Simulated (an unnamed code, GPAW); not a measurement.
# Cutoff, mesh and smearing for a 8-layer slab of Cu(100)

Wanted: a convergence study on the slab a 8-layer slab of Cu(100).

Main program and level: GPAW 26.7.0 and the unnamed code; unnamed-code plane waves; slab in vacuum with a dipole correction, relaxation, in the first sound run; inputs show where later runs differ.

Most raw output is cut from this account.

## (1) Set-up

The cell holds 8 atoms: 8 Cu. Cell: a = 2.553 Å, b = 2.553 Å, c = 26.635 Å, α = 90.0°, β = 90.0°, γ = 90.0°. Vacuum lies along c.

## (2) Relaxing the atoms

The atoms are relaxed first, since the surface dipole, and with it the work function, follows the positions of the outer layers. The lowest 4 atoms are held at bulk positions and keep their forces.

The input, input.yaml:

```yaml
crystal:
  lattice:
    - [2.5526554801, 0.0, 0.0]
    - [0.0, 2.5526554801, 0.0]
    - [0.0, 0.0, 26.635]
  atoms:
    - { symbol: Cu, position: [0.5, 0.5, 0.2628120894] }
    - { symbol: Cu, position: [0.0, 0.0, 0.3305800638] }
    - { symbol: Cu, position: [0.5, 0.5, 0.3983480383] }
    - { symbol: Cu, position: [0.0, 0.0, 0.4661160128] }
    - { symbol: Cu, position: [0.5, 0.5, 0.5338839872] }
    - { symbol: Cu, position: [0.0, 0.0, 0.6016519617] }
    - { symbol: Cu, position: [0.5, 0.5, 0.6694199362] }
    - { symbol: Cu, position: [0.0, 0.0, 0.7371879106] }
kpoints:
  mp_grid: { grid: [12, 12, 1] }
hamiltonian:
  xc: pbe
scf:
  occupations: { method: fermi_dirac, width: 0.1 }
efield:
  axis: 3
  dipole_correction: true
  ramp_width: 0.05
relax:
  f_tol: 0.02
  max_steps: 60
  constraints: [{ sites: [0, 1, 2, 3] }]
output:
  write_potential: true
  write_density: true
  volumetric_format: npy
```

Started as:

```
$ dft run input.yaml --threads 4 --pin off --max-ram 8192MiB --backend cpu --events-out ev --progress --plain --runs-dir out
```

It took 27 s on 4 threads of AMD EPYC 9R14 (Zen 4), shared host; peak memory 0.88 GiB.

Step by step:

| step | energy less that of the first step (eV) | largest force component (eV/Å) |
| --- | --- | --- |
| 1 | 0.0000 | 0.2209 |
| 2 | -0.0036 | 0.1419 |
| 3 | -0.0061 | 0.0028 |
| 4 | -0.0061 | 0.0028 |

Forces are held to the 8 operations that the run works with; a distortion that breaks them can't arise in this run.

The atoms that moved most (Å):

| atom | dx | dy | dz | length |
| --- | --- | --- | --- | --- |
| Cu7 | 0.000 | 0.000 | 0.082 | 0.082 |
| Cu8 | 0.000 | 0.000 | 0.053 | 0.053 |
| Cu6 | 0.000 | 0.000 | 0.051 | 0.051 |
| Cu5 | 0.000 | 0.000 | 0.025 | 0.025 |

This step gave:

```
free energy             : -53000.2057 eV
smearing term TS        : 0.1026 eV
symmetry operations     : 8
upper work function     : 4.566 eV
lower work function     : 4.581 eV
dipole along the normal : 5.58e-4 e·Å
dipole field            : 5.82e-4 V/Å
vacuum level above      : 11.64 eV
vacuum level below      : 11.66 eV
```

The electrostatic potential energy of an electron (with the applied field's), less the Fermi level, planar mean oscillates, so the rows of the table below give means over windows of 1.78 Å about each position, cut where the curve ends. Its maxima inside the range that stand out by 2 % of the span (Å: eV): 7.8: -1.98, 9.8: -2.09, 11.5: -1.94, 13.3: -1.63, 15.1: -1.83, 17.0: -1.59, 18.8: -2.16. Its minima: 7.0: -14.3, 8.7: -14.6, 10.7: -14.6, 12.4: -14.6, 14.2: -14.6, 16.1: -14.5, 17.9: -14.7, 19.7: -14.4.

The electrostatic potential energy of an electron (with the applied field's), less the Fermi level, planar mean by z; means over each step:

z (Å), electrostatic potential energy of an electron (with the applied field's), less the Fermi level, planar mean (eV) and a bar from the least value:
```
     0.89        4.6 ##############################
     2.67        4.6 ##############################
     4.45        4.5 ##############################
     6.23       -3.7 ############
     8.01       -8.6 #
     9.79       -8.7 
    11.57       -8.7 
    13.35       -8.5 #
    15.13       -8.4 #
    16.91       -8.4 #
    18.69       -8.9 
    20.47       -3.6 ############
    22.25        4.5 ##############################
    24.03        4.6 ##############################
    25.81        4.6 ##############################
```

The valence density, planar mean oscillates, so the rows of the table below give means over windows of 1.78 Å about each position, cut where the curve ends. Its maxima inside the range that stand out by 2 % of the span (Å: e/Å³): 7.0: 4.03, 8.9: 3.93, 10.7: 4.04, 12.4: 4.10, 14.2: 4.05, 16.1: 4.01, 17.9: 4.10, 19.7: 4.10. Its minima: 7.8: 0.316, 9.8: 0.316, 11.5: 0.310, 13.3: 0.298, 15.1: 0.306, 17.0: 0.296, 18.8: 0.322.

Table of valence density, planar mean by z; means over each step:

z (Å), valence density, planar mean (e/Å³) and a bar:
```
     2.67       0.00 
     4.45       0.00 
     6.23       1.07 ###################
     8.01       1.59 #############################
     9.79       1.59 #############################
    11.57       1.58 #############################
    13.35       1.53 ############################
    15.13       1.53 ############################
    16.91       1.52 ############################
    18.69       1.65 ##############################
    20.47       1.04 ###################
    22.25       0.00 
    24.03       0.00
```

The relaxation lowered the energy of the cell by 0.00607 eV.

## (3) Plane waves, PBE

With the geometry fixed, the planar mean of the potential gives the vacuum level on each side.

This step: GPAW, PAW setups; slab in vacuum (GPAW 26.7.0).

The input, run.py:

```python
import json
import numpy as np
from ase import Atoms
from gpaw import GPAW, PW

slab = Atoms(
    ['Cu', 'Cu', 'Cu', 'Cu', 'Cu', 'Cu', 'Cu', 'Cu'],
    positions=[
        [1.27633, 1.27633, 7.00000],
        [0.00000, 0.00000, 8.80500],
        [1.27633, 1.27633, 10.61000],
        [0.00000, 0.00000, 12.41500],
        [1.27633, 1.27633, 14.24511],
        [0.00000, 0.00000, 16.07594],
        [1.27633, 1.27633, 17.91201],
        [0.00000, 0.00000, 19.68770]],
    cell=[[2.55266, 0.0, 0.0], [0.0, 2.55266, 0.0], [0.0, 0.0, 26.635]],
    pbc=[True, True, False])

slab.calc = GPAW(mode=PW(400), xc='PBE', kpts={'size': (12, 12, 1), 'gamma': True},
                 occupations={'name': 'fermi-dirac', 'width': 0.1}, nbands='140%',
                 convergence={'density': 1e-05}, maxiter=200,
                 poissonsolver={'dipolelayer': 'xy'},
                 symmetry={'tolerance': 1e-3}, txt='slab.txt')
result = {}
energy = slab.get_potential_energy()
fermi = slab.calc.get_fermi_level()
v = slab.calc.get_electrostatic_potential().mean((0, 1)) - fermi
n = slab.calc.get_pseudo_density().mean((0, 1))
L = slab.cell[2, 2]
z = np.arange(len(v)) * L / len(v)
low, high = slab.positions[:, 2].min(), slab.positions[:, 2].max()
below, above = np.interp([low - 4.8, high + 4.8], z, v)
slopes = [np.interp(x, z, np.gradient(v, z)) for x in (low - 4.8, high + 4.8)]
eps = np.array([[slab.calc.get_eigenvalues(k, s) for k in range(len(slab.calc.get_ibz_k_points()))]
                for s in range(slab.calc.get_number_of_spins())]) - fermi
top, bottom = eps[eps < 0].max(), eps[eps > 0].min()
dipole = slab.get_dipole_moment()[2]
print(f'energy {energy:.4f} eV, Fermi level {fermi:.4f} eV, dipole {dipole:.5f} e A')
print(f'potential 4.8 A off the faces, from the Fermi level: lower {below:.4f} eV, upper {above:.4f} eV')
print(f'slope of the potential there: lower {slopes[0]:.5f}, upper {slopes[1]:.5f} eV/A')
print(f'nearest levels on the mesh: {top:.4f} and {bottom:.4f} eV')
print('magnetic moment', round(slab.get_magnetic_moment(), 3))
result.update(energy=energy, fermi=fermi, dipole=dipole, below=below, above=above, slopes=slopes, edges=[top, bottom],
              z=z.tolist(), v=v.tolist(), n=n.tolist(), positions=slab.positions.tolist(),
              forces=slab.get_forces(apply_constraint=False).tolist(), moments=slab.get_magnetic_moments().tolist())
json.dump(result, open('result.json', 'w'))
```

Started as:

```
$ OMP_NUM_THREADS=1 OPENBLAS_NUM_THREADS=1 python run.py
```

This step gave:

```yaml
dipole_along_the_normal: 5.91e-4 e·Å
levels_nearest_the_fermi_level_on_the_mesh: -0.01492, 0.006483 eV from the Fermi level
upper_work_function: 4.553 eV
lower_work_function: 4.570 eV
```

The electrostatic potential energy of an electron (without an applied field's), less the Fermi level, planar mean oscillates, so the rows of the table below give means over windows of 1.81 Å about each position, cut where the curve ends. Its maxima inside the range that stand out by 2 % of the span (Å: eV): 7.9: -1.55, 9.7: -1.65, 11.5: -1.63, 13.3: -1.41, 15.1: -1.41, 16.9: -1.44, 18.9: -1.89. Its minima: 7.0: -15.8, 8.8: -16.1, 10.7: -16.0, 12.5: -15.9, 14.3: -16.0, 16.1: -16.0, 17.9: -16.1, 19.7: -15.8.

Table of electrostatic potential energy of an electron (without an applied field's), less the Fermi level, planar mean by z; means over each step:

z (Å), electrostatic potential energy of an electron (without an applied field's), less the Fermi level, planar mean (eV) and a bar from the least value:
```
     0.91        4.6 ##############################
     2.71        4.6 ##############################
     4.52        4.4 ##############################
     6.33       -4.5 #########
     8.14       -8.0 
     9.95       -8.1 
    11.76       -8.1 
    13.57       -7.9 #
    15.38       -7.8 #
    17.20       -7.8 #
    19.00       -8.2 
    20.81        0.3 ####################
    22.62        4.5 ##############################
    24.43        4.6 ##############################
    26.24        4.6 ##############################
```

The pseudo valence density, planar mean oscillates, so the rows of the table below give means over windows of 1 Å about each position, cut where the curve ends. Its maxima inside the range that stand out by 2 % of the span (Å: e/Å³): 7.0: 2.10, 8.7: 2.05, 10.7: 2.09, 12.4: 2.07, 14.3: 2.11, 16.0: 1.99, 17.9: 2.12, 19.6: 2.01. Its minima: 7.9: 0.305, 9.8: 0.316, 11.5: 0.305, 13.4: 0.304, 15.1: 0.295, 17.0: 0.295, 18.8: 0.319.

Pseudo valence density, planar mean against z; means over each step:

z (Å), pseudo valence density, planar mean (e/Å³) and a bar:
```
        3       0.00 
        4       0.00 
        5       0.01 
        6       0.17 ####
        7       1.34 ##############################
        8       0.50 ###########
        9       1.28 #############################
       10       0.71 ################
       11       1.05 #######################
       12       1.01 #######################
       13       0.74 #################
       14       1.24 ############################
       15       0.52 ############
       16       1.34 ##############################
       17       0.46 ##########
       18       1.34 ##############################
       19       0.63 ##############
       20       1.11 #########################
       21       0.07 #
       22       0.00 
       23       0.00 
       24       0.00
```

Force by atom:

| atom | x (eV/Å) | y (eV/Å) | z (eV/Å) | size |
| --- | --- | --- | --- | --- |
| Cu1 | 0.000 | 0.000 | 0.037 | 0.037 |
| Cu2 | 0.000 | 0.000 | -0.220 | 0.220 |
| Cu3 | 0.000 | 0.000 | 0.014 | 0.014 |
| Cu4 | 0.000 | 0.000 | 0.109 | 0.109 |
| Cu5 | 0.000 | 0.000 | 0.000 | 0.000 |
| Cu6 | 0.000 | 0.000 | -0.001 | 0.001 |
| Cu7 | 0.000 | 0.000 | -0.008 | 0.008 |
| Cu8 | 0.000 | 0.000 | 0.071 | 0.071 |

The potential is flat to 6.3e-4 eV/Å where it is read, so the vacuum is wide enough. The geometry is the other program's minimum; here the largest force on a free atom is 0.071 eV/Å.

## (4) Cutoff 200

The cutoff limits how sharply the smooth valence waves can vary, which tells mostly near the atoms.

run.py, as its differences from that of step 3:

```diff
@@ -19,3 +19,3 @@
 
-slab.calc = GPAW(mode=PW(400), xc='PBE', kpts={'size': (12, 12, 1), 'gamma': True},
+slab.calc = GPAW(mode=PW(200), xc='PBE', kpts={'size': (12, 12, 1), 'gamma': True},
                  occupations={'name': 'fermi-dirac', 'width': 0.1}, nbands='140%',
```

The run finished. A setting was moved off its sound value on purpose, so it serves as a test and not as the result.

The fault put into the input: a cutoff under that of the base run: the energy of the cell lies 19 eV from the base value, and the vacuum potential tilts (ecut = 200).

## (5) Cutoff 300

run.py, as its differences from that of step 4:

```diff
@@ -19,3 +19,3 @@
 
-slab.calc = GPAW(mode=PW(200), xc='PBE', kpts={'size': (12, 12, 1), 'gamma': True},
+slab.calc = GPAW(mode=PW(300), xc='PBE', kpts={'size': (12, 12, 1), 'gamma': True},
                  occupations={'name': 'fermi-dirac', 'width': 0.1}, nbands='140%',
```

The run finished. A setting was moved off its sound value on purpose, so it serves as a test and not as the result.

The fault put into the input: a cutoff under that of the base run: the energy of the cell lies 1.2 eV from the base value (ecut = 300).

Side by side:

| quantity | this run | sound run | difference |
| --- | --- | --- | --- |
| upper work function (eV) | 4.5671 | 4.5529 | 0.0142 |
| lower work function (eV) | 4.5849 | 4.5703 | 0.0146 |

## (6) Cutoff 700: ecut = 700

run.py, as its differences from that of step 5:

```diff
@@ -19,3 +19,3 @@
 
-slab.calc = GPAW(mode=PW(300), xc='PBE', kpts={'size': (12, 12, 1), 'gamma': True},
+slab.calc = GPAW(mode=PW(700), xc='PBE', kpts={'size': (12, 12, 1), 'gamma': True},
                  occupations={'name': 'fermi-dirac', 'width': 0.1}, nbands='140%',
```

This step gave:

- dipole along the normal: 5.98e-4 e·Å
- levels nearest the Fermi level on the mesh: -0.01473, 0.007576 eV from the Fermi level
- upper work function: 4.546 eV
- lower work function: 4.564 eV

The electrostatic potential energy of an electron (without an applied field's), less the Fermi level, planar mean oscillates, so the rows of the table below give means over windows of 1.82 Å about each position, cut where the curve ends. Its maxima inside the range that stand out by 2 % of the span (Å: eV): 7.9: -1.58, 9.7: -1.68, 11.5: -1.64, 13.3: -1.41, 15.2: -1.48, 17.0: -1.39, 18.9: -1.92. Its minima: 7.1: -15.6, 8.8: -16.1, 10.6: -16.1, 12.4: -16.0, 14.3: -16.0, 16.1: -16.0, 17.9: -16.1, 19.7: -15.8.

Electrostatic potential energy of an electron (without an applied field's), less the Fermi level, planar mean against z; means over each step:

| z (Å) | electrostatic potential energy of an electron (without an applied field's), less the Fermi level, planar mean (eV) |
| --- | --- |
| 0.91 | 4.56 |
| 2.73 | 4.56 |
| 4.55 | 4.41 |
| 6.37 | -4.82 |
| 8.19 | -8.07 |
| 10.01 | -8.10 |
| 11.83 | -8.09 |
| 13.65 | -7.89 |
| 15.47 | -7.87 |
| 17.29 | -7.88 |
| 19.11 | -8.18 |
| 20.93 | 1.24 |
| 22.75 | 4.51 |
| 24.57 | 4.55 |
| 26.39 | 4.55 |

Pseudo valence density, planar mean against z:

| z (Å) | pseudo valence density, planar mean (e/Å³) |
| --- | --- |
| 3.5 | 1.8e-4 |
| 4.0 | 6.3e-4 |
| 4.5 | 0.00224 |
| 5.0 | 0.00801 |
| 5.5 | 0.0285 |
| 6.0 | 0.107 |
| 6.5 | 0.512 |
| 7.0 | 2.07 |
| 7.5 | 0.596 |
| 8.0 | 0.321 |
| 8.5 | 1.17 |
| 9.0 | 1.60 |
| 9.5 | 0.362 |
| 10.0 | 0.426 |
| 10.5 | 1.89 |
| 11.0 | 0.874 |
| 11.5 | 0.311 |
| 12.0 | 0.795 |
| 12.5 | 1.97 |
| 13.0 | 0.440 |
| 13.5 | 0.333 |
| 14.0 | 1.40 |
| 14.5 | 1.37 |
| 15.0 | 0.332 |
| 15.5 | 0.464 |
| 16.0 | 2.02 |
| 16.5 | 0.743 |
| 17.0 | 0.296 |
| 17.5 | 0.804 |
| 18.0 | 1.93 |
| 18.5 | 0.463 |
| 19.0 | 0.377 |
| 19.5 | 1.66 |
| 20.0 | 1.11 |
| 20.5 | 0.188 |
| 21.0 | 0.0464 |
| 21.5 | 0.0129 |
| 22.0 | 0.00360 |
| 22.5 | 0.00100 |
| 23.0 | 2.8e-4 |
| 23.5 | 8.0e-5 |

Force by atom:

| atom | x (eV/Å) | y (eV/Å) | z (eV/Å) | size |
| --- | --- | --- | --- | --- |
| Cu1 | 0.000 | 0.000 | 0.028 | 0.028 |
| Cu2 | 0.000 | 0.000 | -0.221 | 0.221 |
| Cu3 | 0.000 | 0.000 | 0.015 | 0.015 |
| Cu4 | 0.000 | 0.000 | 0.108 | 0.108 |
| Cu5 | 0.000 | 0.000 | 0.000 | 0.000 |
| Cu6 | 0.000 | 0.000 | -0.002 | 0.002 |
| Cu7 | 0.000 | 0.000 | -0.007 | 0.007 |
| Cu8 | 0.000 | 0.000 | 0.079 | 0.079 |

The upper face's work function is 4.546 eV, against 4.553 eV in the first plane-wave PBE run at this geometry.

## (7) K mesh 4×4

The mesh in the plane samples the bands: a metal's Fermi level needs it dense, and band edges must lie on it.

run.py, as its differences from that of step 6:

```diff
@@ -19,3 +19,3 @@
 
-slab.calc = GPAW(mode=PW(700), xc='PBE', kpts={'size': (12, 12, 1), 'gamma': True},
+slab.calc = GPAW(mode=PW(400), xc='PBE', kpts={'size': (4, 4, 1), 'gamma': True},
                  occupations={'name': 'fermi-dirac', 'width': 0.1}, nbands='140%',
```

The run finished with changed settings (kpts = [4, 4]); it serves as a test.

Side by side:

| quantity | this run | sound run | difference |
| --- | --- | --- | --- |
| upper work function (eV) | 4.6317 | 4.5529 | 0.0788 |
| lower work function (eV) | 4.6500 | 4.5703 | 0.0797 |

The two runs differ clearly in the lower work function: 4.65 eV against 4.57 eV.

## (8) K mesh 7×7

run.py, as its differences from that of step 7:

```diff
@@ -19,3 +19,3 @@
 
-slab.calc = GPAW(mode=PW(400), xc='PBE', kpts={'size': (4, 4, 1), 'gamma': True},
+slab.calc = GPAW(mode=PW(400), xc='PBE', kpts={'size': (7, 7, 1), 'gamma': True},
                  occupations={'name': 'fermi-dirac', 'width': 0.1}, nbands='140%',
```

The run finished with changed settings (kpts = [7, 7]); it serves as a test.

The two runs compared:

| quantity | this run | sound run | difference |
| --- | --- | --- | --- |
| upper work function (eV) | 4.5347 | 4.5529 | -0.0182 |
| lower work function (eV) | 4.5489 | 4.5703 | -0.0214 |

## (9) K mesh 18×18: kpts = [18, 18]

run.py, as its differences from that of step 8:

```diff
@@ -19,3 +19,3 @@
 
-slab.calc = GPAW(mode=PW(400), xc='PBE', kpts={'size': (7, 7, 1), 'gamma': True},
+slab.calc = GPAW(mode=PW(400), xc='PBE', kpts={'size': (18, 18, 1), 'gamma': True},
                  occupations={'name': 'fermi-dirac', 'width': 0.1}, nbands='140%',
```

This step gave:

- dipole along the normal: 6.04e-4 e·Å
- levels nearest the Fermi level on the mesh: -0.01964, 4.22e-4 eV from the Fermi level
- upper work function: 4.541 eV
- lower work function: 4.559 eV

The upper face's work function is 4.541 eV, against 4.553 eV in the first plane-wave PBE run at this geometry.

[end of part 1 of 2]

[Logs are printed without paths, hosts, clocks, repeated set-up lines and the standing remarks that a program may print on its own settings, such as how far it seeks lower states.]

[Hosts, paths, dates, database ids (printed as entryN), source tags and the programs' standing remarks are cut or masked in the printed files.]
